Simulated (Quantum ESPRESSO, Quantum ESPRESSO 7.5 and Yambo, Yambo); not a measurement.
# BP (honeycomb monolayer): G0W0 with Yambo, start to end

How does a plane-wave GW calculation on BP (honeycomb monolayer) run from the first input to the gap?

Main program and level: Quantum ESPRESSO 7.5 and Yambo 5.3.0; PBE and many-body steps on it, plane waves.

## Step 1: The starting structure

The cell holds 2 atoms: 1 B and 1 P. Cell: a = 3.213 Å, b = 3.213 Å, c = 14.000 Å, α = 90.0°, β = 90.0°, γ = 120.0°. Vacuum lies along c.

The structure was relaxed with PBE. The runs that relaxed it are not among those shown.

## Step 2: Ground state

This step: Quantum ESPRESSO 7.5; DFT, PBE, plane waves, norm-conserving pseudopotentials.

The ground-state density comes first.

Contents of pw.in:

```
&control
  calculation = 'scf'
  prefix = 'x'
  outdir = 'o'
  pseudo_dir = 'pseudo'
/
&system
  ibrav = 0
  nat = 2
  ntyp = 2
  ecutwfc = 68.0
  nbnd = 9
  force_symmorphic = .true.
/
&electrons
  conv_thr = 1e-10
  electron_maxstep = 80
  mixing_beta = 0.5
/
ATOMIC_SPECIES
  B 10.81 B.upf
  P 30.974 P.upf
CELL_PARAMETERS angstrom
  3.2130031113 0.0000000002 0.0000000000
  -1.6065015558 2.7825423167 0.0000000000
  0.0000000000 0.0000000000 14.0000000000
ATOMIC_POSITIONS crystal
  B 0.3333333333 0.6666666667 0.5000000000
  P 0.6666666667 0.3333333333 0.5000000000
K_POINTS automatic
  12 12 1 0 0 0
```

On the command line:

```
$ OMP_NUM_THREADS=1 mpirun -n 4 pw.x -nk 4 -in pw.in > pw.out
```

What it wrote:

```text
Program PWSCF v.7.5 starts

     This program is part of the open-source Quantum ESPRESSO suite
     for quantum simulation of materials; please cite
         "P. Giannozzi et al., J. Phys.:Condens. Matter 21 395502 (2009);
         "P. Giannozzi et al., J. Phys.:Condens. Matter 29 465901 (2017);
         "P. Giannozzi et al., J. Chem. Phys. 152 154105 (2020);
     in publications or presentations arising from this work. More details at
     Message from routine setup:
     using ibrav=0 with symmetry is DISCOURAGED, use correct ibrav instead

     G-vector sticks info

     bravais-lattice index     =            0
     lattice parameter (alat)  =       6.0717  a.u.
     unit-cell volume          =     844.6515 (a.u.)^3
     number of atoms/cell      =            2
     number of atomic types    =            2
     number of electrons       =         8.00
     number of Kohn-Sham states=            9
     kinetic-energy cutoff     =      68.0000  Ry
     charge density cutoff     =     272.0000  Ry
     scf convergence threshold =      1.0E-10
     mixing beta               =       0.5000
     number of iterations used =            8  plain     mixing
     Exchange-correlation= PBE
                           (   1   4   3   4   0   0   0)

     celldm(1)=   6.071696  celldm(2)=   0.000000  celldm(3)=   0.000000
     celldm(4)=   0.000000  celldm(5)=   0.000000  celldm(6)=   0.000000

     crystal axes: (cart. coord. in units of alat)
               a(1) = (   1.000000   0.000000   0.000000 )
               a(2) = (  -0.500000   0.866025   0.000000 )
               a(3) = (   0.000000   0.000000   4.357294 )

     reciprocal axes: (cart. coord. in units 2 pi/alat)
               b(1) = (  1.000000  0.577350 -0.000000 )
               b(2) = ( -0.000000  1.154701  0.000000 )
               b(3) = (  0.000000 -0.000000  0.229500 )
     Pseudo is Norm-conserving + core correction, Zval =  3.0
     Generated using ONCVPSP code by D. R. Hamann
     Using radial grid of 1534 points,  4 beta functions with:
     Pseudo is Norm-conserving + core correction, Zval =  5.0
     Generated using ONCVPSP code by D. R. Hamann
     Using radial grid of 1298 points,  6 beta functions with:
     B                 3.00    10.81000     B ( 1.00)
     P                 5.00    30.97400     P ( 1.00)

     12 Sym. Ops. (no inversion) found

   Cartesian axes

     site n.     atom                  positions (alat units)
         1        B      tau(   1) = (  -0.0000000   0.5773503   2.1786471  )
         2        P      tau(   2) = (   0.5000000   0.2886751   2.1786471  )

     number of k points=    19
                       cart. coord. in units 2pi/alat
        k(    1) = (   0.0000000   0.0000000   0.0000000), wk =   0.0138889
        k(    2) = (  -0.0000000   0.0962250   0.0000000), wk =   0.0833333
        k(    3) = (  -0.0000000   0.1924501   0.0000000), wk =   0.0833333
        k(    4) = (  -0.0000000   0.2886751   0.0000000), wk =   0.0833333
        k(    5) = (  -0.0000000   0.3849002   0.0000000), wk =   0.0833333
        k(    6) = (  -0.0000000   0.4811252   0.0000000), wk =   0.0833333
        k(    7) = (   0.0000000  -0.5773503   0.0000000), wk =   0.0416667
        k(    8) = (   0.0833333   0.1443376   0.0000000), wk =   0.0833333
        k(    9) = (   0.0833333   0.2405626   0.0000000), wk =   0.1666667
        k(   10) = (   0.0833333   0.3367877   0.0000000), wk =   0.1666667
     [... 7 further rows ...]
        k(   18) = (   0.2500000   0.5292377   0.0000000), wk =   0.1666667
        k(   19) = (   0.3333333   0.5773503   0.0000000), wk =   0.0277778

     Dense  grid:    63979 G-vectors     FFT dimensions: (  32,  32, 144)

     Initial potential from superposition of free atoms

     starting charge       7.9996, renormalised to       8.0000
     Starting wfcs are    8 randomized atomic wfcs +    1 random wfcs

     per-process dynamical memory:    42.2 Mb

     Self-consistent Calculation

     iteration #  1     ecut=    68.00 Ry     beta= 0.50

     total energy              =     -19.70770457 Ry
     estimated scf accuracy    <       0.17792628 Ry

     iteration #  2     ecut=    68.00 Ry     beta= 0.50

     total energy              =     -19.73551642 Ry
     estimated scf accuracy    <       0.01870297 Ry

     iteration #  3     ecut=    68.00 Ry     beta= 0.50

     total energy              =     -19.73737694 Ry
     estimated scf accuracy    <       0.00227271 Ry

     iteration #  4     ecut=    68.00 Ry     beta= 0.50

     total energy              =     -19.73756447 Ry
     estimated scf accuracy    <       0.00012120 Ry

     iteration #  5     ecut=    68.00 Ry     beta= 0.50

     total energy              =     -19.73758024 Ry
     estimated scf accuracy    <       0.00001288 Ry

     iteration #  6     ecut=    68.00 Ry     beta= 0.50

     total energy              =     -19.73758209 Ry
     estimated scf accuracy    <       0.00000021 Ry

     iteration #  7     ecut=    68.00 Ry     beta= 0.50

     total energy              =     -19.73758229 Ry
     estimated scf accuracy    <       0.00000018 Ry

     iteration #  8     ecut=    68.00 Ry     beta= 0.50

     total energy              =     -19.73758229 Ry
     estimated scf accuracy    <       0.00000002 Ry

     iteration #  9     ecut=    68.00 Ry     beta= 0.50

     total energy              =     -19.73758230 Ry
     estimated scf accuracy    <          4.6E-10 Ry

     iteration # 10     ecut=    68.00 Ry     beta= 0.50

     total energy              =     -19.73758230 Ry
     estimated scf accuracy    <          2.9E-10 Ry

     iteration # 11     ecut=    68.00 Ry     beta= 0.50

     End of self-consistent calculation

          k = 0.0000 0.0000 0.0000 (  7899 PWs)   bands (ev):

   -16.1762  -6.6286  -4.1564  -4.1564   1.2673   2.1654   2.1654   2.5843
     2.9239

          k =-0.0000 0.0962 0.0000 (  7931 PWs)   bands (ev):

   -16.0707  -6.5141  -4.6920  -4.3601   1.3847   1.9743   2.5935   2.7150
     3.1795

          k =-0.0000 0.1925 0.0000 (  7968 PWs)   bands (ev):

   -15.7574  -6.1733  -5.9529  -4.8311   1.4594   1.8674   3.1026   3.6206
     3.7322

          k =-0.0000 0.2887 0.0000 (  8002 PWs)   bands (ev):

     [... further k-points ...]

     highest occupied, lowest unoccupied level (ev):    -2.4907   -1.5921

!    total energy              =     -19.73758230 Ry
     estimated scf accuracy    <          1.2E-12 Ry

     The total energy is the sum of the following terms:
     one-electron contribution =     -77.39190710 Ry
     hartree contribution      =      39.83619177 Ry
     xc contribution           =      -6.50500439 Ry
     ewald contribution        =      24.32313742 Ry

     convergence has been achieved in  11 iterations

     XML data file, charge density, pseudopotentials, collected wavefunctions

=------------------------------------------------------------------------------=
   JOB DONE.
=------------------------------------------------------------------------------=
```

The job ended after 5.3 s (4 MPI ranks of Arm Neoverse V2, shared host; peak memory 0.33 GiB).

Numbers from this step:

```
total energy               : -268.5435 eV
gap                        : 0.8986 eV
k of the valence top       : 0.3333, 0.3333, 0
k of the conduction bottom : 0.3333, 0.3333, 0
least direct gap           : 0.8986 eV
```

The gap is direct, at (0.333, 0.333, 0.000).

## Step 3: Bands along the symmetry lines

Levels along a band path, at the cheap level, show where the edges lie and whether the meshes to come will hold them.

Contents of pw.in:

```
&control
  calculation = 'bands'
  prefix = 'x'
  outdir = 'o'
  pseudo_dir = 'pseudo'
/
&system
  ibrav = 0
  nat = 2
  ntyp = 2
  ecutwfc = 68.0
  nbnd = 10
  force_symmorphic = .true.
/
&electrons
  conv_thr = 1e-9
  electron_maxstep = 80
  diago_full_acc = .true.
  diago_thr_init = 5e-6
/
ATOMIC_SPECIES
  B 10.81 B.upf
  P 30.974 P.upf
CELL_PARAMETERS angstrom
  3.2130031113 0.0000000002 0.0000000000
  -1.6065015558 2.7825423167 0.0000000000
  0.0000000000 0.0000000000 14.0000000000
ATOMIC_POSITIONS crystal
  B 0.3333333333 0.6666666667 0.5000000000
  P 0.6666666667 0.3333333333 0.5000000000
K_POINTS crystal
  25
  0.00000000 0.00000000 0.00000000 1
  0.06250000 0.00000000 0.00000000 1
  0.12500000 0.00000000 0.00000000 1
  0.18750000 0.00000000 0.00000000 1
  0.25000000 0.00000000 0.00000000 1
  0.31250000 0.00000000 0.00000000 1
  0.37500000 0.00000000 0.00000000 1
  0.43750000 0.00000000 0.00000000 1
  0.50000000 0.00000000 0.00000000 1
  0.47916667 0.04166667 0.00000000 1
  0.45833333 0.08333333 0.00000000 1
  0.43750000 0.12500000 0.00000000 1
  0.41666666 0.16666666 0.00000000 1
  0.39583333 0.20833333 0.00000000 1
  0.37500000 0.25000000 0.00000000 1
  0.35416666 0.29166666 0.00000000 1
  0.33333333 0.33333333 0.00000000 1
  0.29166666 0.29166666 0.00000000 1
  0.25000000 0.25000000 0.00000000 1
  0.20833333 0.20833333 0.00000000 1
  0.16666666 0.16666666 0.00000000 1
  0.12500000 0.12500000 0.00000000 1
  0.08333333 0.08333333 0.00000000 1
  0.04166667 0.04166667 0.00000000 1
  0.00000000 0.00000000 0.00000000 1
```

What it wrote:

```text
[banner, memory and clock lines left out]
Program PWSCF v.7.5 starts

     Atomic positions and unit cell read from directory:
     o/x.save/

     Message from routine setup:
     using ibrav=0 with symmetry is DISCOURAGED, use correct ibrav instead

     G-vector sticks info

     bravais-lattice index     =            0
     lattice parameter (alat)  =       6.0717  a.u.
     unit-cell volume          =     844.6515 (a.u.)^3
     number of atoms/cell      =            2
     number of atomic types    =            2
     number of electrons       =         8.00
     number of Kohn-Sham states=           10
     kinetic-energy cutoff     =      68.0000  Ry
     charge density cutoff     =     272.0000  Ry
     Exchange-correlation= PBE
                           (   1   4   3   4   0   0   0)

     celldm(1)=   6.071696  celldm(2)=   0.000000  celldm(3)=   0.000000
     celldm(4)=   0.000000  celldm(5)=   0.000000  celldm(6)=   0.000000

     crystal axes: (cart. coord. in units of alat)
               a(1) = (   1.000000   0.000000   0.000000 )
               a(2) = (  -0.500000   0.866025   0.000000 )
               a(3) = (   0.000000   0.000000   4.357294 )

     reciprocal axes: (cart. coord. in units 2 pi/alat)
               b(1) = (  1.000000  0.577350 -0.000000 )
               b(2) = ( -0.000000  1.154701  0.000000 )
               b(3) = (  0.000000 -0.000000  0.229500 )
     Pseudo is Norm-conserving + core correction, Zval =  3.0
     Generated using ONCVPSP code by D. R. Hamann
     Using radial grid of 1534 points,  4 beta functions with:
     Pseudo is Norm-conserving + core correction, Zval =  5.0
     Generated using ONCVPSP code by D. R. Hamann
     Using radial grid of 1298 points,  6 beta functions with:
     B                 3.00    10.81000     B ( 1.00)
     P                 5.00    30.97400     P ( 1.00)

     12 Sym. Ops. (no inversion) found

   Cartesian axes

     site n.     atom                  positions (alat units)
         1        B      tau(   1) = (  -0.0000000   0.5773503   2.1786471  )
         2        P      tau(   2) = (   0.5000000   0.2886751   2.1786471  )

     number of k points=    25
                       cart. coord. in units 2pi/alat
        k(    1) = (   0.0000000   0.0000000   0.0000000), wk =   0.0800000
        k(    2) = (   0.0625000   0.0360844   0.0000000), wk =   0.0800000
        k(    3) = (   0.1250000   0.0721688   0.0000000), wk =   0.0800000
[...]
[... 13 further rows ...]
        k(   24) = (   0.0416667   0.0721688   0.0000000), wk =   0.0800000
        k(   25) = (   0.0000000   0.0000000   0.0000000), wk =   0.0800000

     Dense  grid:    63979 G-vectors     FFT dimensions: (  32,  32, 144)

     The potential is recalculated from file :
     o/x.save/charge-density

     Starting wfcs are    8 randomized atomic wfcs +    2 random wfcs

     Band Structure Calculation

     End of band structure calculation

          k = 0.0000 0.0000 0.0000 (  7899 PWs)   bands (ev):

   -16.1761  -6.6286  -4.1563  -4.1563   1.2673   2.1654   2.1654   2.5843
     2.9240   3.3344

          k = 0.0625 0.0361 0.0000 (  7929 PWs)   bands (ev):

   -16.1168  -6.5641  -4.4677  -4.2747   1.3347   2.0484   2.4101   2.6579
     3.0911   3.5636

          k = 0.1250 0.0722 0.0000 (  7946 PWs)   bands (ev):

   -15.9396  -6.3716  -5.2670  -4.5775   1.5000   1.8246   2.8776   3.0903
     3.3767   4.2768

[...]
k = 0.0417 0.0722 0.0000 (  7928 PWs)   bands (ev):

   -16.0970  -6.5426  -4.5590  -4.3194   1.3570   2.0476   2.4463   2.6823
     3.1352   3.6531

          k = 0.0000 0.0000 0.0000 (  7899 PWs)   bands (ev):

   -16.1761  -6.6286  -4.1563  -4.1563   1.2673   2.1654   2.1654   2.5843
     2.9240   3.3344

     XML data file, pseudopotentials, collected wavefunctions
```

Wall time 3.5 s (4 MPI ranks); peak memory 0.26 GiB.

Numbers from this step:

- gap: 0.8986 eV
- k of the valence top: 0.3333, 0.3333, 0
- k of the conduction bottom: 0.3333, 0.3333, 0
- least direct gap: 0.8986 eV

The gap is 0.899 eV, as in the run before at this level.

The electronic bands at the labelled points (eV, zero at the top of the highest filled band; v1 is the highest filled band, c1 the lowest empty one):

```
  point      v4     v3     v2     v1    c1    c2    c3    c4
      Γ  -13.69  -4.14  -1.67  -1.67  3.76  4.66  4.66  5.08
halfway  -12.76  -4.97  -3.13  -2.86  3.54  4.96  5.12  6.26
      M  -10.90  -8.32  -3.65  -1.05  1.48  2.84  7.84  8.78
halfway  -10.66  -8.12  -5.00  -0.71  1.39  4.83  7.55  8.05
      K  -10.26  -7.91  -6.26   0.00  0.90  6.40  7.27  8.46
halfway  -12.46  -5.29  -3.79  -2.80  4.55  4.83  5.39  6.45
      Γ  -13.69  -4.14  -1.67  -1.67  3.76  4.66  4.66  5.08
```

The electronic bands as a text plot (rows in eV, shown from -8.0 to 5.4 only):

```
    5.1 |++++++   +++                            ++++++      ++++
    4.6 |+++++++++                 +                +++++++++++++
    4.0 |+++++++++   ++          ++                       +++++++
    3.5 |         +++++         +                +++
    2.9 |              +++++++++
    2.3 |                                     +++
    1.8 |                 ++
    1.2 |                   +++++++++++++  +++
    0.7 |                                ++
    0.1 |                              ****
   -0.5 |                          ****    ***
   -1.0 |                   *******           ***
   -1.6 |****             **                                 ****
   -2.1 | *****        ***                       ***      ******
   -2.7 |    **********                             ***
   -3.2 |         ********                             ******
   -3.8 | ********        *******                   ***   ******
   -4.4 |*                       **              ***   ***      *
   -4.9 |         ***              *
   -5.5 |                           **        ***   ***
   -6.0 |            **               ********
   -6.6 |                                        ***
   -7.2 |              ***                    ***
   -7.7 |                 **          ********
         Γ                   M           K                      Γ
```

## Step 4: Empty states on the mesh, 9×9×1 mesh, 331 bands

The sums over transitions need many empty states on a uniform mesh; this step solves for them.

Contents of pw.in:

```
&control
  calculation = 'nscf'
  prefix = 'x'
  outdir = 'o'
  pseudo_dir = 'pseudo'
/
&system
  ibrav = 0
  nat = 2
  ntyp = 2
  ecutwfc = 68.0
  nbnd = 331
  force_symmorphic = .true.
/
&electrons
  conv_thr = 1e-9
  electron_maxstep = 80
  diago_full_acc = .true.
  diago_thr_init = 5e-6
/
ATOMIC_SPECIES
  B 10.81 B.upf
  P 30.974 P.upf
CELL_PARAMETERS angstrom
  3.2130031113 0.0000000002 0.0000000000
  -1.6065015558 2.7825423167 0.0000000000
  0.0000000000 0.0000000000 14.0000000000
ATOMIC_POSITIONS crystal
  B 0.3333333333 0.6666666667 0.5000000000
  P 0.6666666667 0.3333333333 0.5000000000
K_POINTS automatic
  9 9 1 0 0 0
```

What it wrote:

```text
[banner, memory and clock lines left out]
Program PWSCF v.7.5 starts

     Atomic positions and unit cell read from directory:
     o/x.save/

     Message from routine setup:
     using ibrav=0 with symmetry is DISCOURAGED, use correct ibrav instead

     G-vector sticks info

     bravais-lattice index     =            0
     lattice parameter (alat)  =       6.0717  a.u.
     unit-cell volume          =     844.6515 (a.u.)^3
     number of atoms/cell      =            2
     number of atomic types    =            2
     number of electrons       =         8.00
     number of Kohn-Sham states=          331
     kinetic-energy cutoff     =      68.0000  Ry
     charge density cutoff     =     272.0000  Ry
     Exchange-correlation= PBE
                           (   1   4   3   4   0   0   0)

     celldm(1)=   6.071696  celldm(2)=   0.000000  celldm(3)=   0.000000
     celldm(4)=   0.000000  celldm(5)=   0.000000  celldm(6)=   0.000000

     crystal axes: (cart. coord. in units of alat)
               a(1) = (   1.000000   0.000000   0.000000 )
               a(2) = (  -0.500000   0.866025   0.000000 )
               a(3) = (   0.000000   0.000000   4.357294 )

     reciprocal axes: (cart. coord. in units 2 pi/alat)
               b(1) = (  1.000000  0.577350 -0.000000 )
               b(2) = ( -0.000000  1.154701  0.000000 )
               b(3) = (  0.000000 -0.000000  0.229500 )
     Pseudo is Norm-conserving + core correction, Zval =  3.0
     Generated using ONCVPSP code by D. R. Hamann
     Using radial grid of 1534 points,  4 beta functions with:
     Pseudo is Norm-conserving + core correction, Zval =  5.0
     Generated using ONCVPSP code by D. R. Hamann
     Using radial grid of 1298 points,  6 beta functions with:
     B                 3.00    10.81000     B ( 1.00)
     P                 5.00    30.97400     P ( 1.00)

     12 Sym. Ops. (no inversion) found

   Cartesian axes

     site n.     atom                  positions (alat units)
         1        B      tau(   1) = (  -0.0000000   0.5773503   2.1786471  )
         2        P      tau(   2) = (   0.5000000   0.2886751   2.1786471  )

     number of k points=    12
                       cart. coord. in units 2pi/alat
        k(    1) = (   0.0000000   0.0000000   0.0000000), wk =   0.0246914
        k(    2) = (  -0.0000000   0.1283001   0.0000000), wk =   0.1481481
        k(    3) = (  -0.0000000   0.2566001   0.0000000), wk =   0.1481481
[...]
k(   11) = (   0.2222222   0.5132002   0.0000000), wk =   0.2962963
        k(   12) = (   0.3333333   0.5773503   0.0000000), wk =   0.0493827

     Dense  grid:    63979 G-vectors     FFT dimensions: (  32,  32, 144)

     The potential is recalculated from file :
     o/x.save/charge-density

     Starting wfcs are    8 randomized atomic wfcs +  323 random wfcs

     Band Structure Calculation

     End of band structure calculation

          k = 0.0000 0.0000 0.0000 (  7899 PWs)   bands (ev):

   -16.1761  -6.6286  -4.1563  -4.1563   1.2673   2.1654   2.1654   2.5843
     2.9239   3.3343   5.5480   6.1197   6.2316  10.2748  10.2750  11.0851
    11.0851  11.1306  15.9254  16.6379  16.6379  17.3054  18.5727  20.0272
[...]
[... 30 further rows ...]
[...]
105.7303 105.7518 105.7518

          k =-0.0000 0.1283 0.0000 (  7938 PWs)   bands (ev):

[...]
[... 30 further rows ...]
[...]
106.9627 107.3291 107.6042

          k =-0.0000 0.2566 0.0000 (  7980 PWs)   bands (ev):

[...]
35.4593  36.0208  36.1008  36.1875  36.9991  37.3555  37.8999  38.4326
     [... 30 further rows ...]
   105.7910 105.8064 105.8124 105.8877 106.4596 106.5487 106.5711 106.5887
   106.8822 106.9236 107.3755

          k =-0.0000 0.3849 0.0000 (  7982 PWs)   bands (ev):

     [... further k-points ...]

     highest occupied, lowest unoccupied level (ev):    -2.4907   -1.5921

     XML data file, pseudopotentials, collected wavefunctions
```

Elapsed: 80 s, on 4 MPI ranks; peak memory 1.1 GiB; 5.3 min of CPU time.

Numbers from this step:

```yaml
gap: 0.8986 eV
k_of_the_valence_top: 0.3333, 0.3333, 0
k_of_the_conduction_bottom: 0.3333, 0.3333, 0
least_direct_gap: 0.8986 eV
k_points_computed: 12
lowest_point_of_the_top_converged_band_above_the_valence_top: 108.2425 eV
```

On this mesh the gap is 0.899 eV.

(Part 1 of 2 ends here.)

[Paths, hosts, dates, memory and timing lines, banners, echoed tables and standing remarks are left out of the program output.]

[Logs are printed without paths, hosts, clocks, repeated set-up lines and the standing remarks that a program may print on its own settings, such as how far it seeks lower states.]

[Runs of the session that timed out or met a known fault of the program may be left out.]

[Hosts, paths, dates, database ids (printed as entryN), source tags and the programs' standing remarks are cut or masked in the printed files.]
